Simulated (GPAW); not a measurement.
# Settings that the conductance of a Cu chain with one bond drawn out by 0.6 Å needs, part 2 of 3

Wanted: a convergence study of zero-bias transport through a Cu chain with one bond drawn out by 0.6 Å, with run times.

GPAW 26.7.0; GPAW LCAO, PAW setups; Landauer transmission from Green's functions with principal layers (ASE), zero bias.

So far, conductance (G₀): step 2 (the reference run) 0.984; step 3 (6 atoms, SCF mesh 1×1×5) 0.959; step 4 (8 atoms, SCF mesh 1×1×4) 0.966; step 5 (varying the lead periods between scatterer and principal layer …) 0.978; step 6 (18 atoms, SCF mesh 1×1×2) 0.977.

**8. Varying the smearing: width = 0.01**

Smearing helps the SCF of a metal converge, but it blurs occupations at band edges near the Fermi level.

This step: GPAW LCAO, PAW setups; Landauer transmission from Green's functions with principal layers (ASE), zero bias (GPAW 26.7.0).

System of this step: Cu chain with one bond drawn out by 0.6 Å. The cell holds 10 atoms: 10 Cu. Cell: a = 9.000 Å, b = 9.000 Å, c = 23.600 Å, α = 90.0°, β = 90.0°, γ = 90.0°. Regions: left lead, 5 atoms (5 Cu); right lead, 5 atoms (5 Cu). Vacuum lies along a and b. The structure is stacked along c, and the current runs across the ab planes.

The input, run.py:

```python
import json
import numpy as np
from ase import Atoms
from ase.transport.calculators import TransportCalculator
from gpaw import GPAW, FermiDirac
from gpaw.lcao.tools import get_lcao_hamiltonian
from scipy.linalg import eigh

# The junction with lead layers at both ends, along the third cell vector
device = Atoms(
    ['Cu', 'Cu', 'Cu', 'Cu', 'Cu', 'Cu', 'Cu', 'Cu', 'Cu', 'Cu'],
    positions=[
        [4.50000, 4.50000, 1.15000],
        [4.50000, 4.50000, 3.45000],
        [4.50000, 4.50000, 5.75000],
        [4.50000, 4.50000, 8.05000],
        [4.50000, 4.50000, 10.35000],
        [4.50000, 4.50000, 13.25000],
        [4.50000, 4.50000, 15.55000],
        [4.50000, 4.50000, 17.85000],
        [4.50000, 4.50000, 20.15000],
        [4.50000, 4.50000, 22.45000]],
    cell=[[9.0, 0.0, 0.0], [0.0, 9.0, 0.0], [0.0, 0.0, 23.6]],
    pbc=True)

# One principal layer of the lead: the first 3 atoms of the device
lead = Atoms(
    ['Cu', 'Cu', 'Cu'],
    positions=[
        [4.50000, 4.50000, 1.15000],
        [4.50000, 4.50000, 3.45000],
        [4.50000, 4.50000, 5.75000]],
    cell=[[9.0, 0.0, 0.0], [0.0, 9.0, 0.0], [0.0, 0.0, 6.9]],
    pbc=True)

settings = dict(mode='lcao', basis='dzp', xc='PBE', h=0.2,
                occupations=FermiDirac(0.01), maxiter=250,
                mixer=dict(beta=0.1, nmaxold=8, weight=100.0),
                convergence=dict(density=0.0001))
energies = np.arange(-3, 3 + 1e-9, 0.075)
eta = 0.0001
n1, n2 = 1, 1
# k and -k transmit alike, so half of the mesh across the current serves
mesh = [(i, j) for i in range(n1) for j in range(n2) if (i, j) <= (-i % n1, -j % n2)]
weights = np.array([1 if (i, j) == (-i % n1, -j % n2) else 2 for i, j in mesh]) / (n1 * n2)

# [... helper functions left out ...]
fermi_lead = ground_state(lead, (1, 1, 16), 'lead.txt')
fermi_device = ground_state(device, (1, 1, 3), 'device.txt')
# [... loop over the mesh left out, but for ...]
        # Shift the lead onto the potential of the device's first layer
        shift = ((H[:, 0, 0] - H0[:, 0, 0]) / S0[0, 0]).real.mean()
# [...]
kT = 8.617333e-5 * 500
bias = [0.1, 0.2, 0.5, 1.0, 1.5, 2.0]
# [... integrals and printing left out ...]
```

Started as:

```
$ OMP_NUM_THREADS=1 OPENBLAS_NUM_THREADS=1 python run.py
```

It took 30 s on 1 thread of Arm Neoverse V2, shared host; peak memory 0.79 GiB.

This step gave:

```
conductance                                    : 1.642 G₀
largest coupling past the next principal layer : 4.62e-5 eV
largest misfit of the first principal layer    : 0.03983 eV
shift that aligns the lead                     : 0.03412 eV
basis functions of the junction                : 150
transmission at the Fermi level (one spin)     : 1.512
```

One spin. Table of transmission, zone mean by energy, zero at the Fermi level:

energy (eV), transmission, zone mean and a bar:
```
    -3.00       0.11 
    -2.77       0.22 #
    -2.55       0.32 ##
    -2.40       0.38 ###
    -2.17       0.47 ####
    -1.95       0.56 #####
    -1.73       0.63 ######
    -1.57       0.67 ######
    -1.35       0.75 #######
    -1.12       0.89 #########
    -0.90       1.19 #############
    -0.75       1.34 ##############
    -0.53       1.69 ##################
    -0.30       1.82 ####################
    -0.07       2.70 ##############################
     0.00       1.51 ################
     0.07       0.92 #########
     0.30       0.93 ##########
     0.53       0.94 ##########
     0.75       0.94 ##########
     0.90       0.94 ##########
     1.12       0.95 ##########
     1.35       0.95 ##########
     1.57       0.95 ##########
     1.73       0.95 ##########
     1.95       0.96 ##########
     2.17       0.96 ##########
     2.40       0.96 ##########
     2.55       0.96 ##########
     2.77       0.97 ##########
     3.00       0.97 ##########
```

Not self-consistent under bias; the bias window is split evenly. The current through one cell, from the zero-bias transmission by bias:

```csv
bias (V),"current through one cell, from the zero-bias transmission (μA)"
0.100,12.8
0.200,25.7
0.500,62.4
1.000,116
1.500,164
2.000,205
```

The conductance, 1.64 G₀, lies 67 % above that of the base run.

**9. Smearing: width = 0.03**

run.py, as its differences from that of step 8:

```diff
@@ -36,3 +36,3 @@
 settings = dict(mode='lcao', basis='dzp', xc='PBE', h=0.2,
-                occupations=FermiDirac(0.01), maxiter=250,
+                occupations=FermiDirac(0.03), maxiter=250,
                 mixer=dict(beta=0.1, nmaxold=8, weight=100.0),
```

Run time: 30 s. Hardware: 1 thread; peak memory 0.79 GiB.

Numbers from this step:

- conductance: 1.413 G₀
- largest coupling past the next principal layer: 4.61e-5 eV
- largest misfit of the first principal layer: 0.03114 eV
- shift that aligns the lead: 0.01901 eV
- transmission at the Fermi level (one spin): 0.9941

One spin. Transmission, zone mean against energy, zero at the Fermi level:

| energy (eV) | transmission, zone mean |
| --- | --- |
| -3.00 | 0.125 |
| -2.77 | 0.226 |
| -2.55 | 0.328 |
| -2.40 | 0.391 |
| -2.17 | 0.483 |
| -1.95 | 0.565 |
| -1.73 | 0.632 |
| -1.57 | 0.674 |
| -1.35 | 0.761 |
| -1.12 | 0.940 |
| -0.90 | 1.21 |
| -0.75 | 1.38 |
| -0.53 | 1.69 |
| -0.30 | 1.91 |
| -0.15 | 2.81 |
| -0.07 | 2.54 |
| 0.00 | 0.994 |
| 0.07 | 0.926 |
| 0.30 | 0.935 |
| 0.53 | 0.939 |
| 0.75 | 0.942 |
| 0.90 | 0.943 |
| 1.12 | 0.946 |
| 1.35 | 0.949 |
| 1.57 | 0.952 |
| 1.73 | 0.954 |
| 1.95 | 0.957 |
| 2.17 | 0.960 |
| 2.40 | 0.963 |
| 2.55 | 0.964 |
| 2.77 | 0.966 |
| 3.00 | 0.967 |

Not self-consistent under bias; the bias window is split evenly. Table of current through one cell, from the zero-bias transmission by bias:

| bias (V) | current through one cell, from the zero-bias transmission (μA) |
| --- | --- |
| 0.100 | 11.1 |
| 0.200 | 23.1 |
| 0.500 | 60.8 |
| 1.000 | 115 |
| 1.500 | 164 |
| 2.000 | 206 |

The conductance, 1.41 G₀, lies 44 % above that of the base run.

**10. Varying the smearing: width = 0.2**

run.py, as its differences from that of step 9:

```diff
@@ -36,3 +36,3 @@
 settings = dict(mode='lcao', basis='dzp', xc='PBE', h=0.2,
-                occupations=FermiDirac(0.03), maxiter=250,
+                occupations=FermiDirac(0.2), maxiter=250,
                 mixer=dict(beta=0.1, nmaxold=8, weight=100.0),
```

Elapsed: 26 s, on 1 thread; peak memory 0.79 GiB.

The conductance, 0.930 G₀, lies 5.5 % below that of the base run.

**11. Smearing: width = 0.4**

run.py, as its differences from that of step 10:

```diff
@@ -36,3 +36,3 @@
 settings = dict(mode='lcao', basis='dzp', xc='PBE', h=0.2,
-                occupations=FermiDirac(0.2), maxiter=250,
+                occupations=FermiDirac(0.4), maxiter=250,
                 mixer=dict(beta=0.1, nmaxold=8, weight=100.0),
```

Run time: 23 s. Hardware: 1 thread; peak memory 0.79 GiB.

The conductance, 0.928 G₀, lies 5.7 % below that of the base run.

**12. Convergence in the smearing**

This step: convergence of the conductance (GPAW 26.7.0).

Conductance against smearing:

```
smearing (eV)  conductance (G₀)
        0.010              1.64
        0.030              1.41
        0.100             0.984
        0.200             0.930
        0.400             0.928
```

**13. Varying the energy step: de = 0.2**

The thermal integrals interpolate T(E), so the step must resolve what lies within a few kT of the Fermi level.

This step: GPAW LCAO, PAW setups; Landauer transmission from Green's functions with principal layers (ASE), zero bias (GPAW 26.7.0).

run.py, as its differences from that of step 11:

```diff
@@ -36,6 +36,6 @@
 settings = dict(mode='lcao', basis='dzp', xc='PBE', h=0.2,
-                occupations=FermiDirac(0.4), maxiter=250,
+                occupations=FermiDirac(0.1), maxiter=250,
                 mixer=dict(beta=0.1, nmaxold=8, weight=100.0),
                 convergence=dict(density=0.0001))
-energies = np.arange(-3, 3 + 1e-9, 0.075)
+energies = np.arange(-3, 3 + 1e-9, 0.2)
 eta = 0.0001
```

Run time: 30 s. Hardware: 1 thread; peak memory 0.79 GiB.

Numbers from this step:

* conductance: 1.050 G₀
* largest coupling past the next principal layer: 4.59e-5 eV
* largest misfit of the first principal layer: 0.01105 eV
* shift that aligns the lead: -0.005973 eV
* transmission at the Fermi level (one spin): 0.9307

One spin. The transmission, zone mean by energy, zero at the Fermi level:

| energy (eV) | transmission, zone mean |
| --- | --- |
| -3.00 | 0.181 |
| -2.80 | 0.264 |
| -2.40 | 0.440 |
| -2.20 | 0.517 |
| -1.80 | 0.626 |
| -1.60 | 0.694 |
| -1.20 | 1.03 |
| -1.00 | 1.27 |
| -0.80 | 1.54 |
| -0.40 | 2.11 |
| -0.20 | 1.90 |
| 0.00 | 0.931 |
| 0.20 | 0.938 |
| 0.40 | 0.942 |
| 0.80 | 0.944 |
| 1.00 | 0.945 |
| 1.20 | 0.947 |
| 1.60 | 0.951 |
| 1.80 | 0.953 |
| 2.20 | 0.959 |
| 2.40 | 0.962 |
| 2.80 | 0.966 |
| 3.00 | 0.967 |

Not self-consistent under bias; the bias window is split evenly. Table of current through one cell, from the zero-bias transmission by bias:

| bias (V) | current through one cell, from the zero-bias transmission (μA) |
| --- | --- |
| 0.100 | 8.21 |
| 0.200 | 16.9 |
| 0.500 | 47.0 |
| 1.000 | 104 |
| 1.500 | 156 |
| 2.000 | 202 |

The conductance, 1.05 G₀, lies 6.6 % above that of the base run.

**14. Energy step: de = 0.1**

run.py, as its differences from that of step 13:

```diff
@@ -39,3 +39,3 @@
                 convergence=dict(density=0.0001))
-energies = np.arange(-3, 3 + 1e-9, 0.2)
+energies = np.arange(-3, 3 + 1e-9, 0.1)
 eta = 0.0001
```

The job ended after 30 s (1 thread; peak memory 0.79 GiB).

Numbers from this step:

| Item | Value |
| --- | --- |
| conductance | 0.9626 G₀ |

One spin. Transmission, zone mean against energy, zero at the Fermi level:

| energy (eV) | transmission, zone mean |
| --- | --- |
| -3.00 | 0.181 |
| -2.70 | 0.307 |
| -2.40 | 0.440 |
| -2.10 | 0.550 |
| -1.90 | 0.604 |
| -1.60 | 0.694 |
| -1.30 | 0.891 |
| -1.00 | 1.27 |
| -0.70 | 1.66 |
| -0.40 | 2.11 |
| -0.30 | 2.30 |
| -0.10 | 0.924 |
| 0.00 | 0.931 |
| 0.10 | 0.935 |
| 0.40 | 0.942 |
| 0.70 | 0.944 |
| 1.00 | 0.945 |
| 1.30 | 0.947 |
| 1.60 | 0.951 |
| 1.90 | 0.955 |
| 2.10 | 0.958 |
| 2.40 | 0.962 |
| 2.70 | 0.965 |
| 3.00 | 0.967 |

Not self-consistent under bias; the bias window is split evenly. Current through one cell, from the zero-bias transmission against bias:

```
bias (V)  current through one cell, from the zero-bias transmission (μA)
   0.100                                                            7.51
   0.200                                                            15.4
   0.500                                                            44.5
   1.000                                                             102
   1.500                                                             155
   2.000                                                             201
```

The conductance, 0.963 G₀, lies 2.2 % below that of the base run.

**15. Energy step: de = 0.025**

run.py, as its differences from that of step 14:

```diff
@@ -39,3 +39,3 @@
                 convergence=dict(density=0.0001))
-energies = np.arange(-3, 3 + 1e-9, 0.1)
+energies = np.arange(-3, 3 + 1e-9, 0.025)
 eta = 0.0001
```

Elapsed: 34 s, on 1 thread; peak memory 0.79 GiB.

One spin. Transmission, zone mean against energy, zero at the Fermi level:

```
energy (eV)  transmission, zone mean
     -3.000                    0.181
     -2.800                    0.264
     -2.600                    0.352
     -2.400                    0.440
     -2.200                    0.517
     -2.000                    0.579
     -1.800                    0.626
     -1.600                    0.694
     -1.400                    0.802
     -1.200                     1.03
     -1.000                     1.27
     -0.800                     1.54
     -0.600                     1.81
     -0.400                     2.11
     -0.250                     2.34
     -0.200                     1.90
      0.000                    0.931
      0.200                    0.938
      0.400                    0.942
      0.600                    0.944
      0.800                    0.944
      1.000                    0.945
      1.200                    0.947
      1.400                    0.948
      1.600                    0.951
      1.800                    0.953
      2.000                    0.956
      2.200                    0.959
      2.400                    0.962
      2.600                    0.964
      2.800                    0.966
      3.000                    0.967
```

The conductance, 0.965 G₀, lies 2.0 % below that of the base run.

**16. Energy step: de = 0.0125**

run.py, as its differences from that of step 15:

```diff
@@ -39,3 +39,3 @@
                 convergence=dict(density=0.0001))
-energies = np.arange(-3, 3 + 1e-9, 0.025)
+energies = np.arange(-3, 3 + 1e-9, 0.0125)
 eta = 0.0001
```

The job ended after 37 s (1 thread; peak memory 0.79 GiB).

The conductance, 0.962 G₀, lies 2.2 % below that of the base run.

**17. Convergence in the energy step**

This step: convergence of the conductance (GPAW 26.7.0).

Table of conductance by energy step:

| energy step (eV) | conductance (G₀) |
| --- | --- |
| 0.0125 | 0.962 |
| 0.0250 | 0.965 |
| 0.0750 | 0.984 |
| 0.1000 | 0.963 |
| 0.2000 | 1.05 |

**18. Varying the periods in a principal layer**

A principal layer must be long enough that orbitals couple only to the neighbouring layers.

This step: GPAW LCAO, PAW setups; Landauer transmission from Green's functions with principal layers (ASE), zero bias (GPAW 26.7.0).

run.py, as its differences from that of step 16:

```diff
@@ -25,10 +25,8 @@
 
-# One principal layer of the lead: the first 3 atoms of the device
+# One principal layer of the lead: the first 1 atoms of the device
 lead = Atoms(
-    ['Cu', 'Cu', 'Cu'],
+    ['Cu'],
     positions=[
-        [4.50000, 4.50000, 1.15000],
-        [4.50000, 4.50000, 3.45000],
-        [4.50000, 4.50000, 5.75000]],
-    cell=[[9.0, 0.0, 0.0], [0.0, 9.0, 0.0], [0.0, 0.0, 6.9]],
+        [4.50000, 4.50000, 1.15000]],
+    cell=[[9.0, 0.0, 0.0], [0.0, 9.0, 0.0], [0.0, 0.0, 2.3]],
     pbc=True)
@@ -39,3 +37,3 @@
                 convergence=dict(density=0.0001))
-energies = np.arange(-3, 3 + 1e-9, 0.0125)
+energies = np.arange(-3, 3 + 1e-9, 0.075)
 eta = 0.0001
@@ -47,3 +45,3 @@
 # [... helper functions left out ...]
-fermi_lead = ground_state(lead, (1, 1, 16), 'lead.txt')
+fermi_lead = ground_state(lead, (1, 1, 48), 'lead.txt')
 fermi_device = ground_state(device, (1, 1, 3), 'device.txt')
```

Wall time 28 s (1 thread); peak memory 0.75 GiB.

The run ended with an error.

The program's message: “LinAlgError: The leading minor of order 14 of B is not positive definite. The factorization of B could not be completed and no eigenvalues or eigenvectors were computed.”

**19. Periods in a principal layer**

run.py, as its differences from that of step 18:

```diff
@@ -25,8 +25,9 @@
 
-# One principal layer of the lead: the first 1 atoms of the device
+# One principal layer of the lead: the first 2 atoms of the device
 lead = Atoms(
-    ['Cu'],
+    ['Cu', 'Cu'],
     positions=[
-        [4.50000, 4.50000, 1.15000]],
-    cell=[[9.0, 0.0, 0.0], [0.0, 9.0, 0.0], [0.0, 0.0, 2.3]],
+        [4.50000, 4.50000, 1.15000],
+        [4.50000, 4.50000, 3.45000]],
+    cell=[[9.0, 0.0, 0.0], [0.0, 9.0, 0.0], [0.0, 0.0, 4.6]],
     pbc=True)
@@ -45,3 +46,3 @@
 # [... helper functions left out ...]
-fermi_lead = ground_state(lead, (1, 1, 48), 'lead.txt')
+fermi_lead = ground_state(lead, (1, 1, 24), 'lead.txt')
 fermi_device = ground_state(device, (1, 1, 3), 'device.txt')
```

Elapsed: 29 s, on 1 thread; peak memory 0.76 GiB.

Numbers from this step:

```yaml
conductance: 0.9927 G₀
largest_coupling_past_the_next_principal_layer: 0.007196 eV
basis_functions_of_a_principal_layer: 30
transmission_at_the_fermi_level_one_spin: 0.9389
```

One spin. Table of transmission, zone mean by energy, zero at the Fermi level:

| energy (eV) | transmission, zone mean |
| --- | --- |
| -3.0000 | 0.181 |
| -2.7750 | 0.274 |
| -2.4750 | 0.408 |
| -2.2500 | 0.499 |
| -2.0250 | 0.572 |
| -1.7250 | 0.644 |
| -1.5000 | 0.740 |
| -1.2750 | 0.920 |
| -0.9750 | 1.30 |
| -0.7500 | 1.60 |
| -0.5250 | 1.96 |
| -0.3000 | 2.32 |
| -0.2250 | 1.92 |
| 0.0000 | 0.939 |
| 0.2250 | 0.944 |
| 0.5250 | 0.945 |
| 0.7500 | 0.944 |
| 0.9750 | 0.943 |
| 1.2750 | 0.943 |
| 1.5000 | 0.945 |
| 1.7250 | 0.947 |
| 2.0250 | 0.952 |
| 2.2500 | 0.956 |
| 2.4750 | 0.960 |
| 2.7750 | 0.965 |
| 3.0000 | 0.968 |

(Part 2 of 3 ends here.)

[Logs are printed without paths, hosts, clocks, repeated set-up lines and the standing remarks that a program may print on its own settings, such as how far it seeks lower states.]

[Hosts, paths, dates, database ids (printed as entryN), source tags and the programs' standing remarks are cut or masked in the printed files.]
